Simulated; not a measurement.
# Cubic CsTiF₃: t₂g levels, bandwidth and U/W from three hopping integrals

I have a band calculation for CsTiF₃ in an ideal cubic perovskite cell, a model cell that need not be a known phase. Before using its t₂g bands in a correlated-electron model, I want to know whether three hoppings reproduce them, and how the Coulomb repulsion U compares with the bandwidth W. That ratio tells me whether a band picture is a sensible start for the two d electrons of Ti²⁺.

| quantity | symbol | value | unit | origin |
| --- | --- | --- | --- | --- |
| on-site level, from the Fermi level | ε_0 | 0.1025 | eV | computed [1] |
| hopping of an xy orbital to the next site along x or y (ddπ) | t_1 | −0.1729 | eV | computed [1] |
| hopping of an xy orbital to the next site along z (ddδ) | t_z | 0.00560 | eV | computed [1] |
| hopping of an xy orbital along the diagonal of its own plane | t_2 | −0.01460 | eV | computed [1] |
| constrained-RPA U of the t₂g shell | U | 5.71 | eV | computed [1] |

[1] Computed: unnamed code, constrained RPA on LDA, plane waves, PAW.

The levels are counted from the Fermi level. The calculation was held non-magnetic, and U and the hoppings belong to one choice of orbitals and energy window.

## One orbital at a time

For a Bloch sum of one orbital per site,

ε(k) = ε₀ + Σ_R t(R) e^{ik·R}

An xy orbital has four nearest neighbours in its own plane, reached through fluorine p orbitals. This route gives t₁ of order −t_pdπ²/Δ, where Δ is the p–d separation. The two neighbours along z have no such route by symmetry, so t_z is small. Adding the four in-plane diagonals and stopping there, I get

ε_xy(k) = ε₀ + 2t₁(cos k_xa + cos k_ya) + 2t_z cos k_za + 4t₂ cos k_xa cos k_ya

The yz and zx bands follow by permutation. Hoppings between different t₂g orbitals enter as sin·sin and vanish at Γ, X, M and R, so there I may treat the orbitals separately, with every cosine equal to ±1.

The cut discards these hoppings between xy orbitals, with steps in lattice constants:

hoppings of an xy orbital to its own kind that the model leaves out, as far as the run's list of twelve distinct elements holds them (steps in lattice constants: two in the plane, one along z) (computed: unnamed code, constrained RPA on LDA, plane waves, PAW):

| step | t (eV) |
| --- | --- |
| (1, 1, 1) | −0.00650 |
| (2, 0, 0) | 0.00640 |
| (1, 0, 1) | −0.00590 |
| (2, 1, 0) | −0.00190 |

The list holds three more, each only about 0.001 eV in size, which I leave aside. Three of those shown are larger in size than the t_z I keep. Any ordering of levels that rests on t_z alone is therefore unsafe.

## The levels

At Γ all cosines are +1:

E_Γ = ε₀ + 4t₁ + 2t_z + 4t₂

= 0.1025 + 4 × (−0.1729) + 2 × 0.00560 + 4 × (−0.01460)

= −0.5891 + 2 × 0.00560 + 4 × (−0.01460) = −0.6363 eV

At X = (π,0,0)/a the yz orbital sees only its t_z term change sign:

E_Xʸᶻ = ε₀ + 4t₁ − 2t_z + 4t₂

= −0.5891 − 2 × 0.00560 + 4 × (−0.01460) = −0.6587 eV

For xy and zx the two t₁ terms cancel:

E_Xˣʸ = ε₀ + 2t_z − 4t₂

= 0.1025 + 2 × 0.00560 − 4 × (−0.01460) = 0.1721 eV

At M = (π,π,0)/a the xy orbital has both in-plane cosines at −1:

E_Mˣʸ = ε₀ − 4t₁ + 2t_z + 4t₂

= 0.1025 − 4 × (−0.1729) + 2 × 0.00560 + 4 × (−0.01460)

= 0.7941 + 2 × 0.00560 + 4 × (−0.01460) = 0.7469 eV

The other two orbitals at M lie at ε₀ − 2t_z − 4t₂, about 0.15 eV. At R all cosines are −1:

E_R = ε₀ − 4t₁ − 2t_z + 4t₂

= 0.7941 − 2 × 0.00560 + 4 × (−0.01460) = 0.7245 eV

## Width and ratio

I take the width from Γ to R, where ε₀ and t₂ drop out:

W = E_R − E_Γ = −8t₁ − 4t_z

= 0.7245 − (−0.6363) = 1.361 eV

Strictly, the model's lowest level is the single one at X and its highest the single one at M, which are 1.406 eV apart. That excess comes entirely from t_z, so I do not build on it.

U/W = 5.71 / 1.361 = 4.20

| step | symbol | value | unit |
| --- | --- | --- | --- |
| level at Γ (threefold) | E_Γ | −0.6363 | eV |
| level at X = (π,0,0)/a, yz orbital (single) | E_X^yz | −0.6587 | eV |
| level at X, xy and zx orbitals (twofold) | E_X^xy | 0.1721 | eV |
| level at M = (π,π,0)/a, xy orbital (single) | E_M^xy | 0.7469 | eV |
| level at R (threefold) | E_R | 0.7245 | eV |
| bandwidth | W | 1.361 | eV |
| ratio U/W | U/W | 4.20 | – |

## Against the Kohn–Sham levels

The reference is the set of Kohn–Sham levels solved directly in the same LDA calculation. The hoppings were projected from these same bands, so the comparison tests my cut and not LDA.

| quantity | estimate | reference | unit | estimate less reference |
| --- | --- | --- | --- | --- |
| Γ, against the Kohn-Sham level solved directly | −0.6363 | −0.7181 (a) | eV | +0.0818 |
| X, single level | −0.6587 | −0.5615 (a) | eV | −0.0972 |
| X, twofold level | 0.1721 | 0.2438 (a) | eV | −0.0717 |
| M, single level | 0.7469 | 0.7532 (a) | eV | −0.0063 |
| R | 0.7245 | 0.8065 (a) | eV | −0.0820 |
| width R − Γ | 1.361 | 1.525 (a) | eV | −0.164 (−10.8 %) |

(a) Full calculation, as in [1].

The width comes out 10.8 % too small. A discarded hopping alters it only if its phase differs between Γ and R, which requires an odd total number of lattice steps. The (1,1,1) and (2,1,0) hoppings qualify, with eight neighbours each. Each adds −16t to the width, about 0.10 and 0.03 eV. Together they explain most of the missing 0.164 eV; the remainder sits in smaller hoppings beyond the table, since the full set of hoppings reproduces these levels.

The ordering fails as feared. In the reference Γ lies below the single X level, and R above the single M level. My yz band is almost flat from Γ to X, falling by 0.0224 eV, whereas the reference rises by about 0.16 eV. The (1,1,1) and (1,0,1) hoppings both reverse sign between these points for yz and raise X relative to Γ by about 0.10 and 0.09 eV, enough to account for the reversal. The nearly two-dimensional character of each band is thus weaker than t_z alone suggests.

The close hit at M is a cancellation. There the tabulated hoppings, with four neighbours for (2,0,0) and eight for each of the others, contribute about −0.052 eV from (1,1,1), and +0.047, +0.015 and +0.026 eV from (1,0,1), (2,1,0) and (2,0,0). Their sum would put the level about 0.03 eV too high, so hoppings outside the table must bring it back. The table does not settle the order of M and R.

## What limits the answer

Three hoppings give each level compared here to within 0.1 eV, but not the order of the levels at the band edges. With the reference width of 1.525 eV the ratio becomes about 3.7. Either way U is about four times the width, so the non-magnetic band picture is a doubtful description of this cell. The ratio alone does not decide whether it would be a Mott insulator: two electrons in three orbitals, and the Hund coupling between them, matter too.

For the width, t₁ carries nearly all the weight: a change of 0.01 eV in its size moves W by 0.08 eV. For the ratio, U matters as well, and it depends on the orbitals and on which screening processes are excluded. The ratio is proportional to U and inversely proportional to W. A change of 10 % in U would move U/W by about 0.4, roughly as much as the error of my cut does.

Measured cost of this study's runs, whether or not they are used above (LDA, CsTiF3, 5 atoms, k-mesh 6×6×6, cutoff 420 eV), all on 4 threads of Arm Neoverse V2, shared host:

| run | screening k-mesh | wall time |
| --- | --- | --- |
| cell relaxation | – | 3.5 s |
| SCF and constrained RPA | 4×4×4 | 33 s |
